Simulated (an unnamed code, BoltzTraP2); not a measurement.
**Strain and the band edges of K3TeCl (invented, antiperovskite type)**

Wanted: volume and shear deformation potentials of K3TeCl (invented, antiperovskite type), with elastic constants from the same runs. The cell was relaxed beforehand at this level; its volume lies 23.0 % under that of the starting entry.

Method: DFT PBE, scalar-relativistic, plane waves, PAW, in the unnamed code.

**1. Starting point**

It takes space group Pm-3m (No. 221, cubic). Conventional cell: a = 6.591 Å, b = 6.591 Å, c = 6.591 Å, α = 90.00°, β = 90.00°, γ = 90.00°. Nearest to Cl lie 12 K at 4.66 Å. Nearest to Te lie 6 K at 3.30 Å. Nearest to K lie 2 Te at 3.30 Å. Farther neighbours and most contacts between anions are not listed.

**2. Tight relaxation**

The runs that follow take small differences, which need a base closer to rest than an ordinary relaxation gives.

input.yaml

```yaml
crystal:
  lattice:
    - [6.5909014946, 0.0, 0.0]
    - [0.0, 6.5909014946, 0.0]
    - [0.0, 0.0, 6.5909014946]
  atoms:
    - { symbol: Cl, position: [0.0, 0.0, 0.0] }
    - { symbol: Te, position: [0.5, 0.5, 0.5] }
    - { symbol: K, position: [0.5, 0.5, 0.0] }
    - { symbol: K, position: [0.5, 0.0, 0.5] }
    - { symbol: K, position: [0.0, 0.5, 0.5] }
kpoints:
  mp_grid: { grid: [4, 4, 4] }
hamiltonian:
  xc: pbe
scf:
  occupations: { method: fixed }
output:
  forces: true
  stress: true
  eigenvalues: true
  write_density: true
  write_potential: true
  elf: true
  volumetric_format: npy
relax:
  adjacent_minimum: "off"
  f_tol: 0.001
  max_steps: 60
  cell: { stress_tol: 0.01 }
```

Run with:

```sh
> dft run input.yaml --threads 4 --pin off --max-ram 9216MiB --backend cpu --events-out ev --progress --plain --runs-dir out
```

Numbers of over 12 decimals in the logs are rounded to 6 here.

Output:

```text
Engine: dft, x86_64-unknown-linux-gnu
Pseudopotentials: kind: paw
Pseudopotential: Cl, paw, valence charge 7, recommended cutoff 420 eV (normal), Cl.paw
Pseudopotential: Te, paw, valence charge 16, recommended cutoff 420 eV (normal), Te.paw
Pseudopotential: K, paw, valence charge 9, recommended cutoff 420 eV (normal), K.paw
Functional definition: PBE
  parameter kappa = 0.804
[...]
F+E_penalty+E_count = -12678.32365286 eV   max|allowed force component| = 5.890e-30 eV/Å   (the final SCF, on the basis selected at the relaxed cell)
  cell:  # Å, volume = 285.1902 Å³
    - [6.582308, 0, 0]
    - [0, 6.582308, 0.0]
    - [0, 0.0, 6.582308]
  atoms:
    - { symbol: Cl, position: [0, 0, 0] }
    - { symbol: Te, position: [0.5, 0.5, 0.5] }
    - { symbol: K, position: [0.5, 0.5, 0] }
    - { symbol: K, position: [0.5, 0, 0.5] }
    - { symbol: K, position: [0, 0.5, 0.5] }
[key lines of the parts left out:]
SCF converged after 5 iterations
Free energy (F): -12678.323653 eV
Fermi energy:    0.558171 eV
P = ⅓ Tr σ = -0.0001 GPa (-0.001 kbar)
```

Wall time 3.9 s (4 threads of Intel Xeon 6975P-C (Granite Rapids), shared host); peak memory 0.64 GiB; 14 s of CPU time.

Relaxation path:

| step | energy less that of the first step (eV) | largest force component (eV/Å) | pressure (GPa) | volume (Å³) |
| --- | --- | --- | --- | --- |
| 1 | 0.0000 | 0.0000 | -0.03 | 286.31 |
| 2 | -0.0001 | 0.0000 | -0.02 | 286.02 |
| 3 | -0.0001 | 0.0000 | 0.00 | 285.19 |
| 4* | -0.0001 | 0.0000 | 0.00 | 285.19 |

Relaxation steps marked * repeat the geometry before them on a plane-wave basis chosen anew for their cell, so energy and pressure can jump there.

Forces are held to the 48 operations that the run works with; a distortion that breaks them can't arise in this run.

| conventional cell, symmetrised | before | after | change |
| --- | --- | --- | --- |
| a (Å) | 6.591 | 6.582 | -0.1 % |
| b (Å) | 6.591 | 6.582 | -0.1 % |
| c (Å) | 6.591 | 6.582 | -0.1 % |
| volume (Å³/atom) | 57.26 | 57.04 | -0.4 % |

Numbers from this step:

```
free energy                         : -12678.3237 eV
pressure                            : -1.40e-4 GPa
energy per atom                     : -2535.6647 eV
volume per atom                     : 57.04 Å³
VBM k                               : 0, 0, 0
CBM k                               : 0, 0, 0
gap on the ground-state mesh        : 1.999 eV
direct gap on the ground-state mesh : 1.999 eV
```

**3. Curvature at the band edges**

The curvature is taken from levels at small steps around each extremum, in 13 directions and at two step lengths.

input.yaml

```yaml
crystal:
  lattice:
    - [6.582307657, 0.0, 0.0]
    - [0.0, 6.582307657, 0.0]
    - [0.0, 0.0, 6.582307657]
  atoms:
    - { symbol: Cl, position: [0.0, 0.0, 0.0] }
    - { symbol: Te, position: [0.5, 0.5, 0.5] }
    - { symbol: K, position: [0.5, 0.5, 0.0] }
    - { symbol: K, position: [0.5, 0.0, 0.5] }
    - { symbol: K, position: [0.0, 0.5, 0.5] }
kpoints:
  mp_grid: { grid: [4, 4, 4] }
hamiltonian:
  xc: pbe
scf:
  occupations: { method: gaussian, width: 0.01 }
  n_extra_bands: 11
output:
  eigenvalues: true
  eigenstates:
    kpoints:
      - [0.0, 0.0, 0.0]
      - [0.008380854, 0.0, 0.0]
      - [0.0, 0.008380854, 0.0]
      - [0.0, 0.0, 0.008380854]
      - [0.005926159, 0.005926159, 0.0]
      - [0.005926159, -0.005926159, 0.0]
      - [0.005926159, 0.0, 0.005926159]
      - [0.005926159, 0.0, -0.005926159]
      [... 98 more points cut here ...]
checkpoint:
  read: start.run
  write: ck
  compress: false
  write_wavefunctions: false
  write_every: 100000
```

Output:

```text
Warning: checkpoint.read: basis.xc_grid differs: saved 2, current 1 (points along each axis for each point of the dense box; where the key is left out runs that use forces, runs that use the stress, dielectric runs by a finite field, finite-displacement phonons, runs of phonons.displacement_patterns under a GGA or a meta-GGA, phonons by method: dfpt, dielectric runs by the response, runs on support functions, runs on [...]
[...]
--- Band table (eV; the first three rows and the last of 10) ---
  k-point 0: bands = [... 21 lower, -0.3759, 0.5581, 0.5581, 0.5581, 2.5569, 4.6461, 4.6461, 5.1968, ... 7 higher]
  k-point 1: bands = [... 21 lower, -0.3697, 0.2073, 0.5266, 0.5266, 2.9668, 4.6238, 4.9062, 5.2696, ... 7 higher]
  k-point 2: bands = [... 21 lower, -0.3632, -0.0883, 0.4953, 0.4953, 3.7349, 3.9587, 5.3398, 5.3398, ... 7 higher]
  k-point 9: bands = [... 21 lower, -0.4066, -0.1236, -0.1236, -0.1236, 4.9455, 4.9455, 4.9455, 5.2353, ... 7 higher]
[key lines of the parts left out:]
SCF converged after 2 iterations
Free energy (F): -12678.323656 eV
Fermi energy:    1.557566 eV
```

It took 6.6 s on 4 threads; peak memory 0.87 GiB.

Numbers from this step:

| Item | Value |
| --- | --- |
| gap | 1.999 eV |
| least direct gap at the extrema | 1.999 eV |

Principal masses from central differences at 0.008 and 0.03 1/Å; none where several bands meet, where no mass tensor could be fitted or where the gap at the point is too small for a parabola. Band extrema:

| band | point | k1 | k2 | k3 | valleys in the zone | degeneracy | E - E_VBM (eV) | direct gap there (eV) | m1 (m_e) | m2 (m_e) | m3 (m_e) | DOS mass of one valley (m_e) | conductivity mass (m_e) | non-parabolicity (1/eV) |
| --- | --- | --- | --- | --- | --- | --- | --- | --- | --- | --- | --- | --- | --- | --- |
| conduction | Γ | 0 | 0 | 0 | 1 | 1 | 1.999 | 1.999 | 0.445 | 0.445 | 0.445 | 0.445 | 0.445 | - |
| valence | Γ | 0 | 0 | 0 | 1 | 3 | 0 | 1.999 | - | - | - | - | - | - |

The refined gap is 1.999 eV, within a few meV of the value on the ground-state mesh. The valence top is threefold here, which spin–orbit coupling would split.

**4. Strained cell: uniform, +0.5 %**

Uniform scaling of the cell gives the volume potentials and the stiffness against it.

The cell differs from the one that the last finished run ended in (a 6.582 → 6.615 Å, b 6.582 → 6.615 Å, c 6.582 → 6.615 Å).

input.yaml

```yaml
crystal:
  lattice:
    - [6.6152191952, 0.0, 0.0]
    - [0.0, 6.6152191952, 0.0]
    - [0.0, 0.0, 6.6152191952]
  atoms:
    - { symbol: Cl, position: [0.0, 0.0, 0.0] }
    - { symbol: Te, position: [0.5, 0.5, 0.5] }
    - { symbol: K, position: [0.5, 0.5, 0.0] }
    - { symbol: K, position: [0.5, 0.0, 0.5] }
    - { symbol: K, position: [0.0, 0.5, 0.5] }
kpoints:
  mp_grid: { grid: [4, 4, 4] }
hamiltonian:
  xc: pbe
scf:
  occupations: { method: gaussian, width: 0.01 }
  n_extra_bands: 9
output:
  forces: true
  stress: true
  eigenvalues: true
  eigenstates: { kpoints: [[0.0, 0.0, 0.0], [0.0, 0.0, 0.0]] }
  write_potential: true
  volumetric_format: npy
```

Output:

```text
[...]
Crystal: 5 atoms, lattice volume = 289.489 Å³
Basis set: ecut = 420 eV, 5695 PW (Γ), exchange–correlation on 90×90×90 points (8 copies of the dense FFT grid, shifted against one another)
Bands: 34, of which v1, the nominal top of the filled ones, is band 25 counted from 1 (24 counted from 0)
Symmetry: 48 space group operations
[...]
k-points: 10 of 64
[...]
k-point 0: bands = [... 21 lower, -0.4208, 0.4829, 0.4829, 0.4829, 2.4797, 4.5637, 4.5637, 5.1277, ... 5 higher]
  k-point 1: bands = [... 21 lower, -0.4146, 0.1418, 0.4526, 0.4526, 2.8842, 4.5352, 4.8214, 5.1935, ... 5 higher]
  k-point 2: bands = [... 21 lower, -0.4080, -0.1460, 0.4226, 0.4226, 3.6369, 3.8769, 5.2565, 5.2565, ... 5 higher]
  k-point 9: bands = [... 21 lower, -0.4503, -0.1785, -0.1785, -0.1785, 4.8516, 4.8516, 4.8516, 5.1573, ... 5 higher]
[key lines of the parts left out:]
SCF converged after 7 iterations
Free energy (F): -12678.321980 eV
Fermi energy:    1.481305 eV
P = ⅓ Tr σ = -0.1236 GPa (-1.236 kbar)
```

The job ended after 1.3 s (4 threads; peak memory 0.63 GiB; 4.4 s of CPU time).

From the run's Fermi level; bands 1 to 25 are filled. Levels at the listed points:

| k1 | k2 | k3 | band 23 (eV) | band 24 (eV) | band 25 (eV) | band 26 (eV) | band 27 (eV) | band 28 (eV) |
| --- | --- | --- | --- | --- | --- | --- | --- | --- |
| 0 | 0 | 0 | -0.9984 | -0.9984 | -0.9984 | 0.9984 | 3.082 | 3.082 |
| 0 | 0 | 0 | -0.9984 | -0.9984 | -0.9984 | 0.9984 | 3.082 | 3.082 |

The pressure is -0.12 GPa.

The run ends at a pressure of -0.12 GPa.

**5. Strained cell: uniform, -0.5 %**

The opposite sign, so that central differences cancel the even orders.

The cell differs from the one that the last finished run ended in (a 6.615 → 6.549 Å, b 6.615 → 6.549 Å, c 6.615 → 6.549 Å).

input.yaml, as its differences from that of step 4:

```diff
@@ -2,5 +2,5 @@
   lattice:
-    - [6.6152191952, 0.0, 0.0]
-    - [0.0, 6.6152191952, 0.0]
-    - [0.0, 0.0, 6.6152191952]
+    - [6.5493961187, 0.0, 0.0]
+    - [0.0, 6.5493961187, 0.0]
+    - [0.0, 0.0, 6.5493961187]
   atoms:
```

Output:

```text
[...]
Crystal: 5 atoms, lattice volume = 280.934 Å³
Basis set: ecut = 420 eV, 5449 PW (Γ), exchange–correlation on 90×90×90 points (8 copies of the dense FFT grid, shifted against one another)
Bands: 34, of which v1, the nominal top of the filled ones, is band 25 counted from 1 (24 counted from 0)
Symmetry: 48 space group operations
[...]
k-points: 10 of 64
[...]
k-point 0: bands = [... 21 lower, -0.3298, 0.6357, 0.6357, 0.6357, 2.6368, 4.7314, 4.7314, 5.2670, ... 5 higher]
  k-point 1: bands = [... 21 lower, -0.3237, 0.2749, 0.6029, 0.6029, 3.0520, 4.7154, 4.9940, 5.3470, ... 5 higher]
  k-point 2: bands = [... 21 lower, -0.3172, -0.0288, 0.5703, 0.5703, 3.8356, 4.0436, 5.4247, 5.4247, ... 5 higher]
  k-point 9: bands = [... 21 lower, -0.3617, -0.0670, -0.0670, -0.0670, 5.0429, 5.0429, 5.0429, 5.3147, ... 5 higher]
[key lines of the parts left out:]
SCF converged after 7 iterations
Free energy (F): -12678.321923 eV
Fermi energy:    1.636288 eV
P = ⅓ Tr σ = 0.1322 GPa (1.322 kbar)
```

The job ended after 1.3 s (4 threads; peak memory 0.62 GiB).

From the run's Fermi level; bands 1 to 25 are filled. Levels at the listed points:

| k1 | k2 | k3 | band 23 (eV) | band 24 (eV) | band 25 (eV) | band 26 (eV) | band 27 (eV) | band 28 (eV) |
| --- | --- | --- | --- | --- | --- | --- | --- | --- |
| 0 | 0 | 0 | -1 | -1 | -1 | 1 | 3.095 | 3.095 |
| 0 | 0 | 0 | -1 | -1 | -1 | 1 | 3.095 | 3.095 |

The pressure is 0.13 GPa.

The run ends at a pressure of 0.13 GPa.

**6. Strained cell: along z, +0.5 %**

A stretch along z lowers the symmetry: it can split degenerate edges and shift valleys on the z axis against those on x and y.

The cell differs from the one that the last finished run ended in (a 6.549 → 6.582 Å, b 6.549 → 6.582 Å, c 6.549 → 6.615 Å).

input.yaml, as its differences from that of step 5:

```diff
@@ -2,5 +2,5 @@
   lattice:
-    - [6.5493961187, 0.0, 0.0]
-    - [0.0, 6.5493961187, 0.0]
-    - [0.0, 0.0, 6.5493961187]
+    - [6.582307657, 0.0, 0.0]
+    - [0.0, 6.582307657, 0.0]
+    - [0.0, 0.0, 6.6152191952]
   atoms:
```

Output:

```text
[...]
Crystal: 5 atoms, lattice volume = 286.616 Å³
Basis set: ecut = 420 eV, 5579 PW (Γ), exchange–correlation on 90×90×90 points (8 copies of the dense FFT grid, shifted against one another)
Bands: 34, of which v1, the nominal top of the filled ones, is band 25 counted from 1 (24 counted from 0)
Symmetry: 16 space group operations
[...]
k-points: 18 of 64
[...]
k-point 0: bands = [... 21 lower, -0.3904, 0.5253, 0.5367, 0.5367, 2.5314, 4.6068, 4.6315, 5.1724, ... 5 higher]
  k-point 1: bands = [... 21 lower, -0.3843, 0.1840, 0.5063, 0.5063, 2.9381, 4.5839, 4.8888, 5.2453, ... 5 higher]
  k-point 2: bands = [... 21 lower, -0.3779, -0.1039, 0.4761, 0.4761, 3.6940, 3.9314, 5.3159, 5.3159, ... 5 higher]
  k-point 17: bands = [... 21 lower, -0.4206, -0.1435, -0.1435, -0.1388, 4.9052, 4.9192, 4.9192, 5.2091, ... 5 higher]
[key lines of the parts left out:]
SCF converged after 7 iterations
Free energy (F): -12678.323134 eV
Fermi energy:    1.534068 eV
P = ⅓ Tr σ = -0.0417 GPa (-0.417 kbar)
```

The job ended after 2 s (4 threads; peak memory 0.67 GiB; 6.9 s of CPU time).

From the run's Fermi level; bands 1 to 25 are filled. Levels at the listed points:

| k1 | k2 | k3 | band 23 (eV) | band 24 (eV) | band 25 (eV) | band 26 (eV) | band 27 (eV) | band 28 (eV) |
| --- | --- | --- | --- | --- | --- | --- | --- | --- |
| 0 | 0 | 0 | -1.009 | -0.9973 | -0.9973 | 0.9973 | 3.073 | 3.097 |
| 0 | 0 | 0 | -1.009 | -0.9973 | -0.9973 | 0.9973 | 3.073 | 3.097 |

At this level the gap is 1.99 eV on the k-mesh of the self-consistent run, which can miss the band edges.

**7. Strained cell: along z, -0.5 %**

The same strain reversed: the difference of the two runs gives the linear term.

The cell differs from the one that the last finished run ended in (c 6.615 → 6.549 Å).

input.yaml, as its differences from that of step 6:

```diff
@@ -4,3 +4,3 @@
     - [0.0, 6.582307657, 0.0]
-    - [0.0, 0.0, 6.6152191952]
+    - [0.0, 0.0, 6.5493961187]
   atoms:
```

Output:

```text
[...]
Crystal: 5 atoms, lattice volume = 283.764 Å³
Basis set: ecut = 420 eV, 5481 PW (Γ), exchange–correlation on 90×90×90 points (8 copies of the dense FFT grid, shifted against one another)
Bands: 34, of which v1, the nominal top of the filled ones, is band 25 counted from 1 (24 counted from 0)
Symmetry: 16 space group operations
[...]
k-points: 18 of 64
[...]
k-point 0: bands = [... 21 lower, -0.3593, 0.5798, 0.5798, 0.5920, 2.5837, 4.6626, 4.6874, 5.2174, ... 5 higher]
  k-point 1: bands = [... 21 lower, -0.3550, 0.2313, 0.5472, 0.5472, 2.9967, 4.6656, 4.9256, 5.2942, ... 5 higher]
  k-point 2: bands = [... 21 lower, -0.3483, -0.0722, 0.5148, 0.5148, 3.7770, 3.9876, 5.3639, 5.3639, ... 5 higher]
  k-point 17: bands = [... 21 lower, -0.3914, -0.1078, -0.1033, -0.1033, 4.9736, 4.9736, 4.9878, 5.2616, ... 5 higher]
[key lines of the parts left out:]
SCF converged after 7 iterations
Free energy (F): -12678.323117 eV
Fermi energy:    1.587853 eV
P = ⅓ Tr σ = 0.0435 GPa (0.435 kbar)
```

Wall time 2.2 s (4 threads); peak memory 0.66 GiB; 7.3 s of CPU time.

From the run's Fermi level; bands 1 to 25 are filled. Levels at the listed points:

| k1 | k2 | k3 | band 23 (eV) | band 24 (eV) | band 25 (eV) | band 26 (eV) | band 27 (eV) | band 28 (eV) |
| --- | --- | --- | --- | --- | --- | --- | --- | --- |
| 0 | 0 | 0 | -1.008 | -1.008 | -0.9959 | 0.9959 | 3.075 | 3.1 |
| 0 | 0 | 0 | -1.008 | -1.008 | -0.9959 | 0.9959 | 3.075 | 3.1 |

The run ends at a pressure of 0.04 GPa.

**8. Strained cell: shear along [111], +0.5 %**

A shear along [111] gives the trigonal potential and C44.

The cell differs from the one that the last finished run ended in (c 6.549 → 6.582 Å, α 90.0 → 89.4°, β 90.0 → 89.4°, γ 90.0 → 89.4°).

input.yaml, as its differences from that of step 7:

```diff
@@ -2,5 +2,5 @@
   lattice:
-    - [6.582307657, 0.0, 0.0]
-    - [0.0, 6.582307657, 0.0]
-    - [0.0, 0.0, 6.5493961187]
+    - [6.582307657, 0.0329115383, 0.0329115383]
+    - [0.0329115383, 6.582307657, 0.0329115383]
+    - [0.0329115383, 0.0329115383, 6.582307657]
   atoms:
```

Output:

```text
[...]
Crystal: 5 atoms, lattice volume = 285.169 Å³
Basis set: ecut = 420 eV, 5545 PW (Γ), exchange–correlation on 90×90×90 points (8 copies of the dense FFT grid, shifted against one another)
Bands: 34, of which v1, the nominal top of the filled ones, is band 25 counted from 1 (24 counted from 0)
Symmetry: 12 space group operations
[...]
k-points: 13 of 64
[...]
k-point 0: bands = [... 21 lower, -0.3732, 0.5497, 0.5634, 0.5634, 2.5575, 4.6474, 4.6474, 5.1780, ... 5 higher]
  k-point 1: bands = [... 21 lower, -0.3685, 0.2079, 0.5235, 0.5313, 2.9674, 4.6248, 4.9076, 5.2504, ... 5 higher]
  k-point 2: bands = [... 21 lower, -0.3623, -0.0876, 0.4928, 0.4994, 3.7352, 3.9598, 5.3190, 5.3588, ... 5 higher]
  k-point 12: bands = [... 21 lower, -0.4062, -0.1408, -0.1137, -0.1137, 4.9033, 4.9689, 4.9689, 5.2345, ... 5 higher]
[key lines of the parts left out:]
SCF converged after 7 iterations
Free energy (F): -12678.323225 eV
Fermi energy:    1.560511 eV
P = ⅓ Tr σ = -0.0005 GPa (-0.005 kbar)
```

Elapsed: 1.7 s, on 4 threads; peak memory 0.64 GiB.

(Part 1 of 2 ends here.)

[Launcher and loader lines and one remark on files are left out of these logs.]

[Logs are printed without paths, hosts, clocks, repeated set-up lines and the standing remarks that a program may print on its own settings, such as how far it seeks lower states.]

[Hosts, paths, dates, database ids (printed as entryN), source tags and the programs' standing remarks are cut or masked in the printed files.]
